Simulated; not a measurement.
# The 1T-ZrSe2 bilayer (AA) under a gate, part 3 of 3

How does the 1T-ZrSe2 bilayer (AA) take up charge from its gate?

Plane-wave DFT, PBE-D3(BJ), built-in PAW.

So far. Step 6 (Gated layer, added electrons 6×10¹³ per cm², start …): Against the uncharged case this takes +4.50 V.

### 7. Gated layer, added electrons 10×10¹³ per cm², start atoms

input.yaml

```yaml
crystal:
  lattice:
    - [3.7449178351, 0.0, 0.0]
    - [-1.8724589175, 3.2431939803, 0.0]
    - [0.0, 0.0, 49.2492018642]
  atoms:
    - { symbol: Se, position: [0.6666666667, 0.3333333333, 0.4060979517] }
    - { symbol: Zr, position: [0.0, 0.0, 0.4385575686] }
    - { symbol: Se, position: [0.3333333333, 0.6666666667, 0.4709377338] }
    - { symbol: Se, position: [0.6666666667, 0.3333333333, 0.5290622662] }
    - { symbol: Zr, position: [0.0, 0.0, 0.5614424314] }
    - { symbol: Se, position: [0.3333333333, 0.6666666667, 0.5939020483] }
  periodic: [true, true, false]
  symmetry: { detect: true }
total_charge: -0.121455
kpoints:
  mp_grid: { grid: [42, 42, 1] }
hamiltonian:
  xc: pbe
  dispersion: d3bj
scf:
  occupations: { method: fermi_dirac, width: 0.02585 }
  convergence: { dr2_threshold: 1.0e-10 }
output:
  forces: true
  eigenvalues: true
  write_potential: true
  write_density: true
  volumetric_format: npy
external_charges:
  - { charge: 0, barrier: 10, axis: 3, height: 32.749, sigma: 0.25 }
  - { charge: 0.121455, axis: 3, height: 34.249, sigma: 0.5 }
```

On the command line:

```console
> dft run input.yaml --threads 4 --pin off --max-ram 16384MiB --backend cpu --events-out ev --progress --plain --runs-dir out
```

Numbers of over 12 decimals in the logs are rounded to 6 here.

The log of the run:

```text
[...]
Crystal: 6 atoms, lattice volume = 598.156 Å³
Basis set: ecut = 420 eV, 11709 PW (Γ), exchange–correlation on 54×54×720 points (8 copies of the dense FFT grid, shifted against one another)
Bands: 53, of which v1, the nominal top of the filled ones, is band 44 counted from 1 (43 counted from 0)
Symmetry: 6 space group operations
k-points: 169 of 1764 (time reversal used)
[...]
--- Band table (eV; the first three rows and the last of 169) ---
  k-point 0: bands = [... 40 lower, -2.1802, -2.1802, -1.9516, -1.9516, -0.9640, -0.9640, -0.8318, -0.8318, ... 5 higher]
  k-point 1: bands = [... 40 lower, -2.2399, -2.2068, -2.0137, -1.9783, -0.9487, -0.9362, -0.8147, -0.8024, ... 5 higher]
  k-point 2: bands = [... 40 lower, -2.3933, -2.2789, -2.1787, -2.0506, -0.9210, -0.8598, -0.7842, -0.7227, ... 5 higher]
  k-point 168: bands = [... 40 lower, -4.3017, -4.1443, -4.1023, -3.9085, -0.1457, -0.0123, 0.2040, 0.2211, ... 5 higher]
[key lines of the parts left out:]
SCF converged after 14 iterations
Free energy (F): -30254.295818 eV
Fermi energy:    -1.642943 eV
```

Run time: 4.5 min. Hardware: 4 threads of Arm Neoverse V1, shared host; peak memory 3.4 GiB.

Against the uncharged case this takes +7.29 V.

### 8. Gated layer, added electrons -1×10¹³ per cm², start atoms

Edit input.yaml of step 7 so:

```diff
@@ -14,3 +14,3 @@
   symmetry: { detect: true }
-total_charge: -0.121455
+total_charge: 0.012145
 kpoints:
@@ -31,2 +31,2 @@
   - { charge: 0, barrier: 10, axis: 3, height: 32.749, sigma: 0.25 }
-  - { charge: 0.121455, axis: 3, height: 34.249, sigma: 0.5 }
+  - { charge: -0.012145, axis: 3, height: 34.249, sigma: 0.5 }
```

The log of the run:

```text
[...]
Crystal: 6 atoms, lattice volume = 598.156 Å³
Basis set: ecut = 420 eV, 11709 PW (Γ), exchange–correlation on 54×54×720 points (8 copies of the dense FFT grid, shifted against one another)
Bands: 53, of which v1, the nominal top of the filled ones, is band 44 counted from 1 (43 counted from 0)
Symmetry: 6 space group operations
k-points: 169 of 1764 (time reversal used)
[...]
--- Band table (eV; the first three rows and the last of 169) ---
  k-point 0: bands = [... 40 lower, -5.9694, -5.9694, -5.8334, -5.8334, -4.7907, -4.7907, -4.7436, -4.7436, ... 5 higher]
  k-point 1: bands = [... 40 lower, -6.0295, -5.9974, -5.8959, -5.8601, -4.7744, -4.7621, -4.7259, -4.7136, ... 5 higher]
  k-point 2: bands = [... 40 lower, -6.1806, -6.0726, -6.0618, -5.9323, -4.7437, -4.6943, -4.6834, -4.6331, ... 5 higher]
  k-point 168: bands = [... 40 lower, -8.1575, -7.9984, -7.9809, -7.7641, -3.9747, -3.9226, -3.6148, -3.6082, ... 5 higher]
[key lines of the parts left out:]
SCF converged after 16 iterations
Free energy (F): -30254.001468 eV
Fermi energy:    -5.882649 eV
```

Wall time 4.6 min (4 threads); peak memory 3.4 GiB.

Against the uncharged case this takes -0.90 V.

### 9. Gated layer, added electrons -3×10¹³ per cm², start atoms

Edit input.yaml of step 8 so:

```diff
@@ -14,3 +14,3 @@
   symmetry: { detect: true }
-total_charge: 0.012145
+total_charge: 0.036436
 kpoints:
@@ -31,2 +31,2 @@
   - { charge: 0, barrier: 10, axis: 3, height: 32.749, sigma: 0.25 }
-  - { charge: -0.012145, axis: 3, height: 34.249, sigma: 0.5 }
+  - { charge: -0.036436, axis: 3, height: 34.249, sigma: 0.5 }
```

The log of the run:

```text
[...]
Crystal: 6 atoms, lattice volume = 598.156 Å³
Basis set: ecut = 420 eV, 11709 PW (Γ), exchange–correlation on 54×54×720 points (8 copies of the dense FFT grid, shifted against one another)
Bands: 53, of which v1, the nominal top of the filled ones, is band 44 counted from 1 (43 counted from 0)
Symmetry: 6 space group operations
k-points: 169 of 1764 (time reversal used)
[...]
--- Band table (eV; the first three rows and the last of 169) ---
  k-point 0: bands = [... 40 lower, -6.7068, -6.7068, -6.5476, -6.5476, -5.5389, -5.5389, -5.4434, -5.4434, ... 5 higher]
  k-point 1: bands = [... 40 lower, -6.7667, -6.7346, -6.6098, -6.5743, -5.5223, -5.5100, -5.4261, -5.4138, ... 5 higher]
  k-point 2: bands = [... 40 lower, -6.9162, -6.8095, -6.7748, -6.6466, -5.4914, -5.4309, -5.3945, -5.3337, ... 5 higher]
  k-point 168: bands = [... 40 lower, -8.8766, -8.7249, -8.6678, -8.4833, -4.7217, -4.6232, -4.3465, -4.3323, ... 5 higher]
[key lines of the parts left out:]
SCF converged after 16 iterations
Free energy (F): -30253.833113 eV
Fermi energy:    -6.691914 eV
```

The job ended after 4.5 min (4 threads; peak memory 3.4 GiB).

Against the uncharged case this takes -2.46 V.

### 10. Gated layer, added electrons -6×10¹³ per cm²

input.yaml, the sections that differ from step 9:

```yaml
total_charge: 0.072873
kpoints:
  mp_grid: { grid: [42, 42, 1] }
  band_path:
    path: [[0, 0, 0], [0.5, 0, 0], [0.33333333, 0.33333333, 0], [0, 0, 0]]
    npoints: 16
output:
  forces: true
  eigenvalues: true
  dos: { projected: true, e_range: [-3, 3], de: 0.01 }
  write_potential: true
  write_density: true
  volumetric_format: npy
  elf: true
external_charges:
  - { charge: 0, barrier: 10, axis: 3, height: 32.749, sigma: 0.25 }
  - { charge: -0.072873, axis: 3, height: 34.249, sigma: 0.5 }
# crystal, hamiltonian, scf: as in step 9
```

The log of the run:

```text
[...]
Crystal: 6 atoms, lattice volume = 598.156 Å³
Basis set: ecut = 420 eV, 11709 PW (Γ), exchange–correlation on 54×54×720 points (8 copies of the dense FFT grid, shifted against one another)
Bands: 53, of which v1, the nominal top of the filled ones, is band 44 counted from 1 (43 counted from 0)
Symmetry: 6 space group operations
k-points: 169 of 1764 (time reversal used)
[...]
--- Band table (eV; the first three rows and the last of 169) ---
  k-point 0: bands = [... 40 lower, -7.8286, -7.8286, -7.6225, -7.6225, -6.6684, -6.6684, -6.5058, -6.5058, ... 5 higher]
  k-point 1: bands = [... 40 lower, -7.8881, -7.8562, -7.6843, -7.6492, -6.6517, -6.6394, -6.4886, -6.4763, ... 5 higher]
  k-point 2: bands = [... 40 lower, -8.0334, -7.9308, -7.8478, -7.7216, -6.6207, -6.5602, -6.4570, -6.3965, ... 5 higher]
  k-point 168: bands = [... 40 lower, -9.9809, -9.8203, -9.6937, -9.5662, -5.8506, -5.6857, -5.4585, -5.4359, ... 5 higher]
[key lines of the parts left out:]
SCF converged after 15 iterations
Free energy (F): -30253.514919 eV
Fermi energy:    -7.866754 eV
```

Wall time 5.3 min (4 threads); peak memory 3.4 GiB; 21 min of CPU time.

Against the uncharged case this takes -4.77 V.

### 11. Gated layer, added electrons -10×10¹³ per cm²

Edit input.yaml of step 10 so:

```diff
@@ -14,3 +14,3 @@
   symmetry: { detect: true }
-total_charge: 0.072873
+total_charge: 0.121455
 kpoints:
@@ -36,2 +36,2 @@
   - { charge: 0, barrier: 10, axis: 3, height: 32.749, sigma: 0.25 }
-  - { charge: -0.072873, axis: 3, height: 34.249, sigma: 0.5 }
+  - { charge: -0.121455, axis: 3, height: 34.249, sigma: 0.5 }
```

The log of the run:

```text
[...]
Crystal: 6 atoms, lattice volume = 598.156 Å³
Basis set: ecut = 420 eV, 11709 PW (Γ), exchange–correlation on 54×54×720 points (8 copies of the dense FFT grid, shifted against one another)
Bands: 53, of which v1, the nominal top of the filled ones, is band 44 counted from 1 (43 counted from 0)
Symmetry: 6 space group operations
k-points: 169 of 1764 (time reversal used)
[...]
--- Band table (eV; the first three rows and the last of 169) ---
  k-point 0: bands = [... 40 lower, -9.3434, -9.3434, -9.0636, -9.0636, -8.1871, -8.1871, -7.9378, -7.9378, ... 5 higher]
  k-point 1: bands = [... 40 lower, -9.4020, -9.3708, -9.1250, -9.0904, -8.1703, -8.1581, -7.9207, -7.9085, ... 5 higher]
  k-point 2: bands = [... 40 lower, -9.5347, -9.4450, -9.2869, -9.1629, -8.1393, -8.0789, -7.8889, -7.8288, ... 5 higher]
  k-point 168: bands = [... 40 lower, -11.4787, -11.2901, -11.0664, -11.0140, -7.3690, -7.1178, -6.9614, -6.9315, ... 5 higher]
[key lines of the parts left out:]
SCF converged after 14 iterations
Free energy (F): -30252.968598 eV
Fermi energy:    -9.418510 eV
```

The job ended after 5 min (4 threads; peak memory 3.4 GiB; 20 min of CPU time).

Against the uncharged case this takes -7.84 V.

### 12. The series together

This step: plane-wave DFT, PBE-D3(BJ), built-in PAW; charging by gates.

The potential behind each gate is read from every run and counted from the uncharged case.

Voltage on the gate against the layer's Fermi level, from the uncharged case. Gate voltage against added electrons:

```
added electrons (10¹³ per cm²)  gate voltage (V)
                        -10.00             -7.84
                         -6.00             -4.77
                         -3.00             -2.46
                         -1.00            -0.903
                          0.00                 0
                          1.00             0.874
                          3.00              2.35
                          6.00              4.50
                         10.00              7.29
```

Charge step over voltage step between neighbouring densities. Total capacitance against added electrons:

```
added electrons (10¹³ per cm²)  total capacitance (µF/cm²)
                         -8.00                        2.09
                         -4.50                        2.09
                         -2.00                        2.06
                         -0.50                        1.77
                          0.50                        1.83
                          2.00                        2.17
                          4.50                        2.23
                          8.00                        2.30
```

Work function of the face away from the gate. The work function of the far face by added electrons:

```
added electrons (1e13 /cm²)  work function of the far face (eV)
                     -10.00                                5.65
                      -6.00                                5.62
                      -3.00                                5.57
                      -1.00                                5.51
                       0.00                                5.37
                       1.00                                5.26
                       3.00                                5.25
                       6.00                                5.24
                      10.00                                5.23
```

By hand: 10¹³ electrons per cm² are 0.001 e/Å², which by Gauss's law end a field of 0.181 V/Å. At 10×10¹³ holes per cm² the field towards a gate is 1.810 V/Å, which over the 5 Å from the outer atoms would drop 9.05 V; the run needs 7.84 V.

### 13. Varying the input: kpoints.mp_grid.shift = [0.5, 0.5, 0.0]

This step: plane-wave DFT, PBE-D3(BJ), built-in PAW.

A run with a changed input: it repeats the earlier run at 1 × 10¹³ added electrons per cm² with kpoints.mp_grid.shift to [0.5, 0.5, 0.0].

input.yaml, the sections that differ from step 11:

```yaml
total_charge: -0.012145
kpoints:
  mp_grid: { grid: [42, 42, 1], shift: [0.5, 0.5, 0.0] }
output:
  forces: true
  eigenvalues: true
  write_potential: true
  write_density: true
  volumetric_format: npy
external_charges:
  - { charge: 0, barrier: 10, axis: 3, height: 32.749, sigma: 0.25 }
  - { charge: 0.012145, axis: 3, height: 34.249, sigma: 0.5 }
# crystal, hamiltonian, scf: as in step 11
```

The log of the run:

```text
Warning: crystal.symmetry: narrowed to the stabiliser of the k-point mesh — unitary ops 6 → 2; excluded 4 operations that carry a point of the 42×42×1 mesh (shift [0.5, 0.5, 0]) off the mesh (the run samples exactly the mesh kpoints.mp_grid names, as under crystal.symmetry.detect: false, and its converged state has the mesh's symmetry, not the crystal's; ε∞, the Born charges and the force constants of a linear response (`dielectric:` by the response, `phonons.method: dfpt`) are averaged over those of the crystal's operations that the state keeps within a tolerance, where `mesh_tensors`, `unaveraged_element` or `gamma_mean_max_change_ev_ang2` stands beside them; [rest of the remark cut]
[...]
Crystal: 6 atoms, lattice volume = 598.156 Å³
Basis set: ecut = 420 eV, 11709 PW (Γ), exchange–correlation on 54×54×720 points (8 copies of the dense FFT grid, shifted against one another)
Bands: 53, of which v1, the nominal top of the filled ones, is band 44 counted from 1 (43 counted from 0)
Symmetry: 2 space group operations
k-points: 462 of 1764 (time reversal used)
[...]
SCF iter   1: F=—  HF=-30255.021547 eV  |F-HF|=—  |Δ(HF+E_count)|=         —  Δρ=1.90e-2  dr2=3.24e0  ethr=3.10e-3  ⟨swp⟩=14.7  Hψ=130919  notcnv=0  defer=1
[...]
SCF iter  14: F=-30254.131550 eV  HF=-30254.131550 eV  |F-HF|=5.89e-10  |Δ(HF+E_count)|=   2.00e-9  Δρ=8.50e-8  dr2=7.57e-11  ethr=1.00e-12  ⟨swp⟩=22.8  Hψ=223893  notcnv=0
SCF 1 converged in 14 iterations: F = -30254.131550 eV  dr2 = 7.57e-11
[...]
SCF converged after 14 iterations
Free energy (F): -30254.131550 eV
[...]
Internal energy: -30254.130687 eV  (E = F + TS)
E sigma→0 (E₀):  -30254.131118 eV
Entropy (-TS):   -0.000864 eV (-0.144 meV/atom)
Fermi energy:    -4.867119 eV
[...]
--- Forces (eV/Å), atoms and charges each counted from 1 ---
  atom   1  Se    -0.00000510     0.00000295     0.00255170
  atom   2  Zr     0.00000306    -0.00000177    -0.00702873
  atom   3  Se     0.00000154    -0.00000089     0.00396832
  atom   4  Se    -0.00000541     0.00000313     0.01176375
  atom   5  Zr    -0.00000228     0.00000131    -0.03594139
  atom   6  Se     0.00000820    -0.00000473     0.01883840
  external charge   1     0.00000000     0.00000000     0.00694528
  external charge   2     0.00000000     0.00000000    -0.00109846
  max |Σ_I F_I| component, the external charges' with the atoms': 1.13e-6 eV/Å
--- Band table (eV; the first three rows and the last of 462) ---
  k-point 0: bands = [... 40 lower, -5.2982, -5.2746, -5.1630, -5.1369, -4.0575, -4.0505, -4.0101, -4.0033, ... 5 higher]
  k-point 1: bands = [... 40 lower, -5.4293, -5.3458, -5.2983, -5.2004, -4.0249, -3.9880, -3.9758, -3.9388, ... 5 higher]
  k-point 2: bands = [... 40 lower, -5.5856, -5.5218, -5.4341, -5.2967, -4.0021, -3.9550, -3.8845, -3.8356, ... 5 higher]
  k-point 461: bands = [... 40 lower, -7.0999, -6.4054, -6.3578, -6.1238, -4.8556, -4.7274, -2.4960, -2.4544, ... 5 higher]
```

The job ended after 12 min (4 threads; peak memory 7.6 GiB; 47 min of CPU time).

This step gave:

| Property | Result |
| --- | --- |
| energy at zero smearing | -30254.1311 eV |
| potential beyond the upper barrier and gate, less the barrier, from the Fermi level | 4.475 eV |

```
                                                                                quantity  this run  earlier run  difference
potential beyond the upper barrier and gate, less the barrier, from the Fermi level (eV)     4.475        4.474      1.0e-4
```

Nothing in the table moves by 0.01 in its unit.

### 14. A changed input

An input spoilt on purpose, to show how the run answers: it repeats the earlier run at 1 × 10¹³ added electrons per cm² with scf.occupations from method: fermi_dirac, width: 0.02585 to method: fermi_dirac, width: 2.0, and scf.max_iter set to 75.

Edit input.yaml of step 13 so:

```diff
@@ -16,3 +16,3 @@
 kpoints:
-  mp_grid: { grid: [42, 42, 1], shift: [0.5, 0.5, 0.0] }
+  mp_grid: { grid: [42, 42, 1] }
 hamiltonian:
@@ -21,4 +21,5 @@
 scf:
-  occupations: { method: fermi_dirac, width: 0.02585 }
+  occupations: { method: fermi_dirac, width: 2.0 }
   convergence: { dr2_threshold: 1.0e-10 }
+  max_iter: 75
 output:
```

The log of the run:

```text
band count auto-derived: 289 (N_el = 88.0; filled up to band 45; 53 by the electrons, moments and atoms)
Engine: dft, aarch64-unknown-linux-gnu
Pseudopotentials: kind: paw
Pseudopotential: Se, paw, valence charge 16, recommended cutoff 420 eV (normal), Se.paw
Pseudopotential: Zr, paw, valence charge 12, recommended cutoff 420 eV (normal), Zr.paw
Functional definition: PBE
  parameter kappa = 0.804
  parameter beta = 0.066725
  exchange = pbe_x(kappa = kappa, mu = beta*pi^2/3)
  correlation = pbe_c(beta = beta)
Crystal: 6 atoms, lattice volume = 598.156 Å³
Basis set: ecut = 420 eV, 11709 PW (Γ), exchange–correlation on 54×54×720 points (8 copies of the dense FFT grid, shifted against one another)
Bands: 289, of which v1, the nominal top of the filled ones, is band 44 counted from 1 (43 counted from 0)
Symmetry: 6 space group operations
k-points: 169 of 1764 (time reversal used)
Non-local potential: Se, projectors of the file, l = 0: 2, l = 1: 2, l = 2: 3, l = 3: 1
Non-local potential: Zr, projectors of the file, l = 0: 3, l = 1: 2, l = 2: 2, l = 3: 2
PAW form: soft (Blöchl's): semilocal exchange-correlation on the pseudo side does not see the compensation charge
PAW one-centre angular grid: Se, 590 points (default); XC on 64 Gauss nodes
PAW one-centre angular grid: Zr, 590 points (default); XC on 64 Gauss nodes
Initial density: superposition of atomic densities (neutral atoms: chi_scale 0, normalization atom, screened)
Initial wavefunctions: pseudopotential atomic-orbital guess
Functional: x = pbe(κ = 0.804, μ = 0.219515), c = pbe(β = 0.066725)
SCF iter   1: F=—  HF=-30276.852410 eV  |F-HF|=—  |Δ(HF+E_count)|=         —  Δρ=1.36e-2  dr2=4.98e0  ethr=3.10e-3  ⟨swp⟩=16.2  Hψ=436136  notcnv=0
preconditioner: auto → LDOS  [metal: Δε(μ)=0.831 eV  Ē_g=30.932 eV  σ=2.000 eV  W_gap=0.10  n_scr=72 (ndim 8)  ℏωp=8.6 eV  f_vac=0.735  D(μ)=3.68/eV (n_scr^D=16)  β→1.0]
```

It took 10 min on 4 threads; peak memory 13 GiB.

The run was cut off at its time limit.

The fault put into the input: a smearing of electronvolts.

### 15. Summary of results

```yaml
gap_with_uncharged_gates: 0.267 eV
gate_voltage_at_10x1e13_holes_per_cm2: -7.84 V
gate_voltage_at_10x1e13_electrons_per_cm2: +7.29 V
total_capacitance_near_8x1e13_holes_per_cm2: 2.09 µF/cm²
```

What this shows: Putting 10×10¹³ holes per cm² on the layer takes -7.84 V on the gate; how far the Fermi level moves against the bands is taken for single layers without spin and with an even electron count alone. Plates 5 Å apart would give 1.77 µF/cm² in vacuum; the computed total runs from 1.8 to 2.30 µF/cm². A value over that of the plates means that the screening charge has its centre outside the outer atoms; a low density of states works the other way. Few carriers sample few k-points, so the slopes at the lowest densities depend on the mesh and on the temperature. The gates are charged sheets behind model barriers, not atoms. Spin-orbit coupling is left out.

[Logs are printed without paths, hosts, clocks, repeated set-up lines and the standing remarks that a program may print on its own settings, such as how far it seeks lower states.]

[Hosts, paths, dates, database ids (printed as entryN), source tags and the programs' standing remarks are cut or masked in the printed files.]

[Maps of the electrostatic potential energy from the program leave out the sawtooth potential of an applied field or a dipole correction, so their vacuum need not be flat; planar profiles and work functions include it.]
